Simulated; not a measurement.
# 1T-SnS2 bilayer (AB) in a perpendicular field, part 3 of 4

What dipole does a perpendicular field induce in the 1T-SnS2 bilayer (AB), and does the gap follow? A positive field points along +c.

Plane-wave DFT, PBE-D3(BJ), built-in PAW (set soft_1); PAW set soft_1 (the session's first sound run).

So far, gap along the path (eV): step 3 (atoms held, field 0) 1.34; step 5 (field -0.05 V/Å) 1.33; step 6 (field 0.1 V/Å) 1.31; step 7 (field 0.2 V/Å) 1.24; step 8 (field 0.3 V/Å) 1.15.

### 9. Response, atoms held

This step: plane-wave DFT, PBE-D3(BJ), built-in PAW (set soft_1); response to a field along the normal, atoms held; PAW set soft_1.

The dipoles give the slope, and the difference of two potentials shows where the field is screened.

This step gave:

| Quantity | Value |
| --- | --- |
| equivalent conductor thickness p/(ε₀AE) | 9.617 Å |
| distance between the outer atoms | 8.906 Å |

Dipole of the cell against applied field:

| applied field (V/Å) | dipole of the cell (e·Å) |
| --- | --- |
| -0.050 | -0.0309 |
| 0.000 | 4.4e-7 |
| 0.050 | 0.0309 |
| 0.100 | 0.0619 |
| 0.200 | 0.124 |
| 0.300 | 0.186 |

Local field over the applied field, running mean. From the potentials at -0.05 and 0.05 V/Å; running mean over 2.5 Å. The local field over applied field by z:

z (Å), local field over applied field and a bar:
```
      4.5      0.999 ##############################
      5.0      0.997 ##############################
      5.5      0.992 ##############################
      6.0      0.975 #############################
      6.5      0.932 ############################
      7.0      0.838 #########################
      7.5      0.689 ####################
      8.0      0.514 ###############
      8.5      0.335 #########
      9.0      0.193 ####
      9.5      0.110 ##
     10.0      0.073 
     10.5      0.059 
     11.0      0.073 
     11.5      0.106 #
     12.0      0.169 ####
     12.5      0.258 ######
     13.0      0.332 #########
     13.5      0.353 #########
     14.0      0.322 ########
     14.5      0.241 ######
     15.0      0.155 ###
     15.5      0.098 #
     16.0      0.069 
     16.5      0.060 
     17.0      0.078 #
     17.5      0.121 ##
     18.0      0.216 #####
     18.5      0.368 ##########
     19.0      0.548 ################
     19.5      0.720 #####################
     20.0      0.860 ##########################
     20.5      0.943 ############################
     21.0      0.980 #############################
     21.5      0.993 ##############################
     22.0      0.998 ##############################
     22.5      0.999 ##############################
```

The induced electron density oscillates, so the rows of the table below give means over windows of 2.99 Å about each position, cut where the curve ends. Its maxima inside the range that stand out by 2 % of the span (Å: e/Å³ per V/Å): 8.1: 0.00357, 11.1: 0.001, 14.2: 0.00244, 17.0: 9.7e-4. Its minima: 9.9: -9.7e-4, 12.7: -0.00244, 15.8: -0.001, 18.8: -0.00357.

Electrons, planar mean, per unit field. Induced electron density against z; means over each step:

z (Å), induced electron density (e/Å³ per V/Å) and a bar from the least value:
```
     5.53    0.00015 #############
     8.52    0.00156 ##############################
    11.51   -0.00067 ###
    14.50    0.00066 ###################
    17.49   -0.00092 
    20.48   -0.00078 ##
```

The smaller of the gaps on the path and on the k-mesh, counted as 0 under 0.03 eV. Gap against applied field:

```csv
applied field (V/Å),gap (eV)
-0.050,1.33
0.000,1.34
0.050,1.33
0.100,1.31
0.200,1.24
0.300,1.15
```

By hand: between -0.05 and 0.05 V/Å the dipole changes by 0.06187 e·Å, a slope of 0.6187 e·Å²/V. A perfect conductor of thickness t has p = ε₀AEt, so t = 180.95 × 0.6187 / 11.640 = 9.62 Å (e/ε₀ = 180.95 V·Å, A in Å²).

The induced dipole is that of a conductor 9.62 Å thick.

### 10. Relaxing in the field, field 0.1 V/Å

This step: plane-wave DFT, PBE-D3(BJ), built-in PAW (set soft_1); PAW set soft_1.

Now the atoms may follow the field. A weak field makes forces of meV/Å to tens of meV/Å, so the force tolerance is set well below the usual one.

Contents of input.yaml:

```yaml
crystal:
  lattice:
    - [3.6661733955, 0.0, 0.0]
    - [-1.8330866978, 3.1749992952, 0.0]
    - [0.0, 0.0, 26.9058902912]
  atoms:
    - { symbol: S, position: [0.6666666667, 0.3333333333, 0.3344992454] }
    - { symbol: Sn, position: [0.0, 0.0, 0.3895901051] }
    - { symbol: S, position: [0.3333333333, 0.6666666667, 0.4445784475] }
    - { symbol: S, position: [0.0, 0.0, 0.5554215525] }
    - { symbol: Sn, position: [0.3333333333, 0.6666666667, 0.6104098949] }
    - { symbol: S, position: [0.6666666667, 0.3333333333, 0.6655007546] }
kpoints:
  mp_grid: { grid: [12, 12, 1] }
hamiltonian:
  xc: pbe
  dispersion: d3bj
  pseudopotentials: { kind: paw, paw: { folder: soft_1 } }
scf:
  occupations: { method: fermi_dirac, width: 0.05 }
  convergence: { dr2_threshold: 1.0e-10 }
efield:
  axis: 3
  dipole_correction: true
  ramp_position: 0.9535
  ramp_width: 0.0929
  amplitude: 0.1
relax:
  f_tol: 0.001
  max_steps: 60
output:
  write_potential: true
  write_density: true
  volumetric_format: npy
```

On the command line:

```sh
$ dft run input.yaml --threads 4 --pin off --max-ram 6144MiB --backend cpu --events-out ev --progress --plain --runs-dir out
```

Numbers of over 12 decimals in the logs are rounded to 6 here.

Output:

```text
[...]
Crystal: 6 atoms, lattice volume = 313.187 Å³
Basis set: ecut = 420 eV, 6089 PW (Γ), exchange–correlation on 50×50×360 points (8 copies of the dense FFT grid, shifted against one another)
Bands: 32, of which v1, the nominal top of the filled ones, is band 26 counted from 1 (25 counted from 0)
Symmetry: 6 space group operations
k-points: 19 of 144 (time reversal used)
[...]
SCF iter   1: F=—  HF=-15661.735683 eV  |F-HF|=—  |Δ(HF+E_count)|=         —  Δρ=2.70e-2  dr2=3.64e0  ethr=3.10e-3  p=0.070 e·Å  D=4.05e-2 V/Å  ΔV_dip=-1.09 eV  dr2_dipole=6.12e-4  V_vac-E_F(+/−)=7.14/5.86 eV  ⟨swp⟩=13.4  Hψ=3960  notcnv=0
[...]
SCF iter  13: F=-15660.698973 eV  HF=-15660.698973 eV  |F-HF|=3.82e-11  |Δ(HF+E_count)|=  1.55e-10  Δρ=1.01e-7  dr2=8.10e-11  ethr=1.00e-12  p=0.062 e·Å  D=3.57e-2 V/Å  ΔV_dip=-0.96 eV  dr2_dipole=2.28e-12  V_vac-E_F(+/−)=6.69/5.28 eV  ⟨swp⟩=8.9  Hψ=3741  notcnv=0
SCF 1 converged in 13 iterations: F = -15660.698973 eV  dr2 = 8.10e-11
[...]
relax step   1: F+E_penalty+E_count = -15660.69897343 eV  Δ(F+E_penalty+E_count) = +0.000e0 eV  max|allowed force component| = 3.380e-2 eV/Å  Δτ_max = 0.0000 Å  (13 SCF iters, accepted)
[...]
SCF iter  10: F=-15660.698975 eV  HF=-15660.698975 eV  |F-HF|=5.46e-12  |Δ(HF+E_count)|=  2.55e-11  Δρ=2.70e-8  dr2=6.02e-12  ethr=1.00e-12  p=0.064 e·Å  D=3.71e-2 V/Å  ΔV_dip=-1.00 eV  dr2_dipole=9.21e-14  V_vac-E_F(+/−)=6.67/5.30 eV  ⟨swp⟩=8.0  Hψ=3546  notcnv=0
SCF 2 converged in 10 iterations: F = -15660.698975 eV  dr2 = 6.02e-12
[...]
relax step   2: F+E_penalty+E_count = -15660.69897471 eV  Δ(F+E_penalty+E_count) = -1.272e-6 eV  max|allowed force component| = 3.345e-2 eV/Å  Δτ_max = 0.0040 Å  (10 SCF iters, accepted)
SCF iter   1: F=—  HF=-15660.698978 eV  |F-HF|=—  |Δ(HF+E_count)|=         —  Δρ=8.08e-5  dr2=9.52e-5  ethr=2.70e-6  p=0.064 e·Å  D=3.71e-2 V/Å  ΔV_dip=-1.00 eV  dr2_dipole=3.69e-5  V_vac-E_F(+/−)=6.67/5.30 eV  ⟨swp⟩=2.0  Hψ=1171  notcnv=0  defer=25
[...]
SCF iter   9: F=-15660.699033 eV  HF=-15660.699033 eV  |F-HF|=3.64e-12  |Δ(HF+E_count)|=  3.64e-12  Δρ=4.18e-8  dr2=6.17e-12  ethr=1.00e-12  p=0.063 e·Å  D=3.64e-2 V/Å  ΔV_dip=-0.98 eV  dr2_dipole=8.80e-14  V_vac-E_F(+/−)=6.68/5.29 eV  ⟨swp⟩=8.4  Hψ=3651  notcnv=0
SCF 3 converged in 9 iterations: F = -15660.699033 eV  dr2 = 6.17e-12
relax step   3: F+E_penalty+E_count = -15660.69903344 eV  Δ(F+E_penalty+E_count) = -5.873e-5 eV  max|allowed force component| = 3.388e-4 eV/Å  Δτ_max = 0.0023 Å  (9 SCF iters, accepted)
[...]
the band table was solved once a step of the walk had ended and its energy, with any forces and stress, was formed, with the checks that follow a solve (3766 applications of the Hamiltonian). They found nothing against the state; the energy, forces and stress were not computed again (output.eigenvalues in the input reference)
SCF converged after 9 iterations
Free energy (F): -15660.699033 eV
[...]
Internal energy: -15660.699033 eV  (E = F + TS)
E sigma→0 (E₀):  -15660.699033 eV
Entropy (-TS):   -0.000000 eV (-0.000 meV/atom)
Fermi energy:    -0.311724 eV
Dipole field:    D = 0.036434 V/Å  (p = 0.063059 e·Å, saw-weighted, corrected)
Work function:   not extracted (applied field tilts the vacuum); planar V_es + V_field profile in the machine report
[...]
--- Forces (eV/Å), atoms counted from 1 ---
  atom   1  S     -0.00000000    -0.00000000    -0.00011614
  atom   2  Sn    -0.00000000    -0.00000000    -0.00004875
  atom   3  S      0.00000000     0.00000000     0.00033900
  atom   4  S     -0.00000000    -0.00000000    -0.00023066
  atom   5  Sn     0.00000000     0.00000000    -0.00010832
  atom   6  S      0.00000000     0.00000000     0.00016600
  max |Σ_I F_I| component: 1.14e-6 eV/Å
--- Band table (eV; the first three rows and the last of 19) ---
  k-point 0: bands = [... 22 lower, -1.2310, -1.2310, -1.1146, -1.1146, 1.1581, 1.7881, 2.7089, 2.8463, ... 2 higher]
  k-point 1: bands = [... 22 lower, -1.4501, -1.3047, -1.1681, -1.0418, 1.5142, 1.9514, 3.1034, 3.2473, ... 2 higher]
  k-point 2: bands = [... 22 lower, -1.9881, -1.2960, -1.1597, -1.0154, 1.8197, 1.9494, 3.5160, 3.8048, ... 2 higher]
  k-point 18: bands = [... 22 lower, -1.8543, -1.8089, -1.7163, -1.5954, 1.5746, 1.6767, 4.6031, 4.9844, ... 2 higher]
--- Relaxed structure (3 steps of the walk, 3 accepted, 0 SCFs on fresh bases) ---
  F+E_penalty+E_count = -15660.69903344 eV   max|allowed force component| = 3.388e-4 eV/Å
  atoms:
    - { symbol: S, position: [0.666667, 0.333333, 0.334494] }
    - { symbol: Sn, position: [0, 0, 0.389651] }
    - { symbol: S, position: [0.333333, 0.666667, 0.444575] }
    - { symbol: S, position: [0, 0, 0.555386] }
    - { symbol: Sn, position: [0.333333, 0.666667, 0.610437] }
    - { symbol: S, position: [0.666667, 0.333333, 0.665457] }
```

It took 15 s on 4 threads of Arm Neoverse V1, shared host; peak memory 0.59 GiB.

No atom moved by 0.005 Å in the relaxation.

This step gave:

| Quantity | Value |
| --- | --- |
| dipole along the normal | 0.06306 e·Å |

The relaxation took 3 steps and lowered the energy by 6.0e-5 eV; the largest force on the free atoms ends at 3.4e-4 eV/Å.

The dipole is 0.0631 e·Å, and the gap on the mesh 1.316 eV.

### 11. Relaxing in the field, field -0.1 V/Å

The opposite sign, again from the field-free geometry; the difference of the two cancels what relaxes without a field.

input.yaml, as its differences from that of step 10:

```diff
@@ -26,3 +26,3 @@
   ramp_width: 0.0929
-  amplitude: 0.1
+  amplitude: -0.1
 relax:
```

Output:

```text
[...]
Crystal: 6 atoms, lattice volume = 313.187 Å³
Basis set: ecut = 420 eV, 6089 PW (Γ), exchange–correlation on 50×50×360 points (8 copies of the dense FFT grid, shifted against one another)
Bands: 32, of which v1, the nominal top of the filled ones, is band 26 counted from 1 (25 counted from 0)
Symmetry: 6 space group operations
k-points: 19 of 144 (time reversal used)
[...]
F+E_penalty+E_count = -15660.69903344 eV   max|allowed force component| = 3.393e-4 eV/Å
  atoms:
    - { symbol: S, position: [0.666667, 0.333333, 0.334543] }
    - { symbol: Sn, position: [0, 0, 0.389563] }
    - { symbol: S, position: [0.333333, 0.666667, 0.444614] }
    - { symbol: S, position: [0, 0, 0.555425] }
    - { symbol: Sn, position: [0.333333, 0.666667, 0.610349] }
    - { symbol: S, position: [0.666667, 0.333333, 0.665506] }
[key lines of the parts left out:]
SCF converged after 9 iterations
Free energy (F): -15660.699033 eV
Fermi energy:    -0.311895 eV
Dipole field:    D = -0.036434 V/Å  (p = -0.063059 e·Å, saw-weighted, corrected)
```

The job ended after 14 s (4 threads; peak memory 0.58 GiB; 56 s of CPU time).

Hardly anything moved in the relaxation; the energy changed by under 0.2 meV an atom.

Numbers from this step:

```
dipole along the normal : -0.06306 e·Å
```

The relaxation took 3 steps and lowered the energy by 6.0e-5 eV; the largest force on the free atoms ends at 3.4e-4 eV/Å.

The dipole is -0.0631 e·Å, and the gap on the mesh 1.316 eV.

### 12. Response, atoms relaxed

This step: plane-wave DFT, PBE-D3(BJ), built-in PAW (set soft_1); response to a field along the normal, atoms relaxed; PAW set soft_1.

The same analysis on the two relaxed runs holds the ionic part too; their mesh is coarser, so small differences from the held value can come from that.

This step gave:

- equivalent conductor thickness p/(ε₀AE): 9.803 Å
- distance between the outer atoms: 8.905 Å

The dipole of the cell by applied field:

```
applied field (V/Å)  dipole of the cell (e·Å)
            -0.1000                   -0.0631
             0.1000                    0.0631
```

Local field over the applied field, running mean. From the potentials at -0.1 and 0.1 V/Å; running mean over 2.5 Å. The local field over applied field by z:

| z (Å) | local field over applied field |
| --- | --- |
| 4.5 | 0.999 |
| 5.0 | 0.997 |
| 5.5 | 0.992 |
| 6.0 | 0.975 |
| 6.5 | 0.927 |
| 7.0 | 0.812 |
| 7.5 | 0.687 |
| 8.0 | 0.562 |
| 8.5 | 0.426 |
| 9.0 | 0.183 |
| 9.5 | 0.109 |
| 10.0 | -0.0529 |
| 10.5 | -0.0672 |
| 11.0 | -0.0514 |
| 11.5 | 0.101 |
| 12.0 | 0.160 |
| 12.5 | 0.343 |
| 13.0 | 0.353 |
| 13.5 | 0.360 |
| 14.0 | 0.359 |
| 14.5 | 0.314 |
| 15.0 | 0.140 |
| 15.5 | 0.0844 |
| 16.0 | -0.0775 |
| 16.5 | -0.0674 |
| 17.0 | -0.0200 |
| 17.5 | 0.123 |
| 18.0 | 0.215 |
| 18.5 | 0.467 |
| 19.0 | 0.584 |
| 19.5 | 0.709 |
| 20.0 | 0.840 |
| 20.5 | 0.940 |
| 21.0 | 0.979 |
| 21.5 | 0.993 |
| 22.0 | 0.998 |
| 22.5 | 0.999 |

The induced electron density oscillates, so the rows of the table below give means over windows of 2.69 Å about each position, cut where the curve ends. Its maxima inside the range that stand out by 2 % of the span (Å: e/Å³ per V/Å): 8.2: 0.00557, 10.9: 0.0210, 14.2: 0.00412, 16.9: 0.0210. Its minima: 10.0: -0.0210, 12.7: -0.00412, 16.0: -0.0210, 18.7: -0.00557.

Electrons, planar mean, per unit field. Table of induced electron density by z; means over each step:

| z (Å) | induced electron density (e/Å³ per V/Å) |
| --- | --- |
| 5.38 | 9.2e-5 |
| 8.07 | 0.00223 |
| 10.76 | -6.3e-5 |
| 13.45 | -1.4e-6 |
| 16.14 | 5.9e-5 |
| 18.83 | -0.00222 |
| 21.52 | -9.3e-5 |

The induced dipole is that of a conductor 9.80 Å thick.

### 13. With spin-orbit coupling, k-mesh 12×12×1

This step: plane-wave DFT, PBE, fully relativistic PAW with spin-orbit coupling; PAW set soft_1.

Heavy atoms split their bands by spin-orbit coupling, so this run uses fully relativistic files and two-component states.

input.yaml, the sections that differ from step 11:

```yaml
kpoints:
  mp_grid: { grid: [12, 12, 1] }
  band_path:
    path: [[0, 0, 0], [0.5, 0, 0], [0.33333333, 0.33333333, 0], [0, 0, 0]]
    npoints: 16
hamiltonian:
  xc: pbe
  pseudopotentials: { kind: paw_fr, paw: { folder: soft_1 } }
magnetization:
  noncollinear: true
  spin_orbit: true
scf:
  occupations: { method: fermi_dirac, width: 0.05 }
  convergence: { dr2_threshold: 1.0e-09 }
efield:
  axis: 3
  dipole_correction: true
  ramp_position: 0.97
  ramp_width: 0.06
  amplitude: 0
# crystal, output: as in step 11
# relax: removed
```

Output:

```text
[...]
non-collinear run that drives no moment, with spin-orbit: no starting moment large enough to seed its density (crystal.atoms[].spin), no starting occupations that ask for one, no magnetisation constraint and no magnetic field, so the semilocal B_xc is pinned to zero
Crystal: 6 atoms, lattice volume = 313.187 Å³
Basis set: ecut = 420 eV, 6089 PW (Γ)
Bands: 64, of which v1, the nominal top of the filled ones, is band 52 counted from 1 (51 counted from 0)
Symmetry: 6 space group operations + 6 with time reversal
k-points: 19 of 144 (time reversal used)
Projection manifold: j_resolved (fully-relativistic pseudo-atomic orbitals)
[...]
SCF iter   1: F=—  HF=-15664.364825 eV  |F-HF|=—  |Δ(HF+E_count)|=         —  Δρ=2.69e-2  dr2=3.61e0  dr2_m=0.00e0 (ungated)  ethr=3.10e-3  |M|=0.00e0 ∫|m|=0.00e0 μB  |m|>n=0.0e0 m-floor=0.0e0 τ_xc=0.0e0  β_m=0.30  p=0.000 e·Å  D=5.47e-15 V/Å  ΔV_dip=-0.00 eV  dr2_dipole=4.30e-8  V_vac-E_F(+/−)=6.53/6.53 eV  ⟨swp⟩=10.1  Hψ=7003  notcnv=0  defer=22
[...]
spin=Noncollinear: Resta preconditioning applied to the charge; magnetization (m_x, m_y, m_z) channels mix plain (no charge-response kernel on spin).
SCF iter   2: F=—  HF=-15663.540681 eV  |F-HF|=—  |Δ(HF+E_count)|=   8.24e-1  Δρ=1.61e-2  dr2=9.06e-1  dr2_m=0.00e0 (ungated)  ethr=3.10e-3  |M|=0.00e0 ∫|m|=0.00e0 μB  |m|>n=0.0e0 m-floor=0.0e0 τ_xc=0.0e0  β_m=0.44  p=-0.000 e·Å  D=-3.67e-5 V/Å  ΔV_dip=0.00 eV  dr2_dipole=4.23e-8  V_vac-E_F(+/−)=6.42/6.42 eV  ⟨swp⟩=2.4  Hψ=1919  notcnv=0  defer=136
[...]
SCF iter  13: F=-15663.342997 eV  HF=-15663.342997 eV  |F-HF|=3.46e-11  |Δ(HF+E_count)|=  3.97e-10  Δρ=1.87e-7  dr2=1.33e-10  dr2_m=0.00e0 (ungated)  ethr=1.92e-12  |M|=0.00e0 ∫|m|=0.00e0 μB  |m|>n=0.0e0 m-floor=0.0e0 τ_xc=0.0e0  p=0.000 e·Å  D=6.79e-8 V/Å  ΔV_dip=-0.00 eV  dr2_dipole=1.42e-12  V_vac-E_F(+/−)=6.02/6.02 eV  ⟨swp⟩=16.8  Hψ=6041  notcnv=0
SCF 1 converged in 13 iterations: F = -15663.342997 eV  dr2 = 1.33e-10
[...]
SCF converged after 13 iterations
Magnetization: |M| = 0.0000 μB,  M = (+0.0000, +0.0000, +0.0000) μB
Absolute magnetization: 0.0000 μB (∫|m|)
  site 0: m = (+0.0000, +0.0000, +0.0000) μB, |m| = 0.0000 μB  (R = 1.07 Å)
  site 1: m = (+0.0000, +0.0000, +0.0000) μB, |m| = 0.0000 μB  (R = 1.07 Å)
  site 2: m = (+0.0000, +0.0000, +0.0000) μB, |m| = 0.0000 μB  (R = 1.07 Å)
  site 3: m = (+0.0000, +0.0000, +0.0000) μB, |m| = 0.0000 μB  (R = 1.07 Å)
  site 4: m = (+0.0000, +0.0000, +0.0000) μB, |m| = 0.0000 μB  (R = 1.07 Å)
  site 5: m = (+0.0000, +0.0000, +0.0000) μB, |m| = 0.0000 μB  (R = 1.07 Å)
Free energy (F): -15663.342997 eV
[...]
Internal energy: -15663.342997 eV  (E = F + TS)
E sigma→0 (E₀):  -15663.342997 eV
Entropy (-TS):   -0.000000 eV (-0.000 meV/atom)
Fermi energy:    -0.311619 eV
Dipole field:    D = 0.000001 V/Å  (p = 0.000002 e·Å, saw-weighted, corrected)
Work function:   Φ+ = 6.0179 eV   Φ− = 6.0180 eV
[...]
--- Band table (eV; the first three rows and the last of 19) ---
  k-point 0: bands = [... 48 lower, -1.1661, -1.1661, -1.1200, -1.1200, 1.1671, 1.1671, 1.7878, 1.7878, ... 8 higher]
  k-point 1: bands = [... 48 lower, -1.1387, -1.1387, -1.0656, -1.0656, 1.5248, 1.5248, 1.9482, 1.9482, ... 8 higher]
  k-point 2: bands = [... 48 lower, -1.1348, -1.1348, -1.0347, -1.0347, 1.8477, 1.8477, 1.9240, 1.9240, ... 8 higher]
  k-point 18: bands = [... 48 lower, -1.7566, -1.7566, -1.6082, -1.6082, 1.6278, 1.6278, 1.6298, 1.6298, ... 8 higher]
```

Elapsed: 94 s, on 4 threads; peak memory 1.9 GiB.

This step gave:

```
dipole along the normal            : 2.33e-6 e·Å
gap along the path                 : 1.345 eV
smallest direct gap along the path : 1.564 eV
ionisation energy, upper face      : 6.739 eV
electron affinity, upper face      : 5.394 eV
gap, the smaller of path and mesh  : 1.345 eV
```

Electronic bands along the path, in eV, zero at the Fermi level of the run, which the smearing sets inside the gap:

```
  point  band 49  band 50  band 51  band 52  band 53  band 54  band 55  band 56
      Γ    -0.85    -0.85    -0.81    -0.81     1.48     1.48     2.10     2.10
halfway    -0.90    -0.90    -0.77    -0.77     1.75     1.75     1.90     1.90
      M    -1.00    -1.00    -0.94    -0.94     0.62     0.62     1.02     1.02
halfway    -1.28    -1.28    -1.02    -1.02     1.41     1.41     1.76     1.76
      K    -1.45    -1.44    -1.30    -1.30     1.94     1.94     1.94     1.94
halfway    -1.32    -1.32    -0.77    -0.77     2.03     2.03     2.22     2.22
      Γ    -0.85    -0.85    -0.81    -0.81     1.48     1.48     2.10     2.10
```

The gap is 1.35 eV, with the valence edge 6.74 eV and the conduction edge 5.39 eV under the upper vacuum level.

### 14. With spin-orbit coupling, k-mesh 12×12×1, field 0.1 V/Å

The same in a field along the normal.

input.yaml, as its differences from that of step 13:

```diff
@@ -14,5 +14,3 @@
   mp_grid: { grid: [12, 12, 1] }
-  band_path:
-    path: [[0, 0, 0], [0.5, 0, 0], [0.33333333, 0.33333333, 0], [0, 0, 0]]
-    npoints: 16
+  band_path: { path: [[0, 0, 0], [0.12, 0, 0]], npoints: 24 }
 hamiltonian:
@@ -29,5 +27,5 @@
   dipole_correction: true
-  ramp_position: 0.97
-  ramp_width: 0.06
-  amplitude: 0
+  ramp_position: 0.9535
+  ramp_width: 0.0929
+  amplitude: 0.1
 output:
```

Output:

```text
[...]
Crystal: 6 atoms, lattice volume = 313.187 Å³
Basis set: ecut = 420 eV, 6089 PW (Γ)
Bands: 64, of which v1, the nominal top of the filled ones, is band 52 counted from 1 (51 counted from 0)
Symmetry: 6 space group operations + 6 with time reversal
k-points: 19 of 144 (time reversal used)
[...]
k-point 1: bands = [... 48 lower, -1.1691, -1.1685, -1.0357, -1.0352, 1.5164, 1.5177, 1.9546, 1.9561, ... 8 higher]
  k-point 2: bands = [... 48 lower, -1.1601, -1.1591, -1.0102, -1.0097, 1.8172, 1.8184, 1.9524, 1.9545, ... 8 higher]
  k-point 18: bands = [... 48 lower, -1.7195, -1.7073, -1.5952, -1.5905, 1.5723, 1.5744, 1.6826, 1.6846, ... 8 higher]
[key lines of the parts left out:]
SCF converged after 12 iterations
Magnetization: |M| = 0.0000 μB,  M = (+0.0000, +0.0000, +0.0000) μB
Free energy (F): -15663.346091 eV
Fermi energy:    -0.307908 eV
Dipole field:    D = 0.035749 V/Å  (p = 0.061875 e·Å, saw-weighted, corrected)
```

Elapsed: 68 s, on 4 threads; peak memory 1.9 GiB; 4.5 min of CPU time.

Numbers from this step:

* dipole along the normal: 0.06187 e·Å
* gap along the path: 2.173 eV
* smallest direct gap along the path: 2.247 eV
* gap, the smaller of path and mesh: 1.314 eV

The dipole is 0.0619 e·Å, and the gap 1.314 eV.

[end of part 3 of 4]

[Logs are printed without paths, hosts, clocks, repeated set-up lines and the standing remarks that a program may print on its own settings, such as how far it seeks lower states.]

[Hosts, paths, dates, database ids (printed as entryN), source tags and the programs' standing remarks are cut or masked in the printed files.]

[Maps of the electrostatic potential energy from the program leave out the sawtooth potential of an applied field or a dipole correction, so their vacuum need not be flat; planar profiles and work functions include it.]
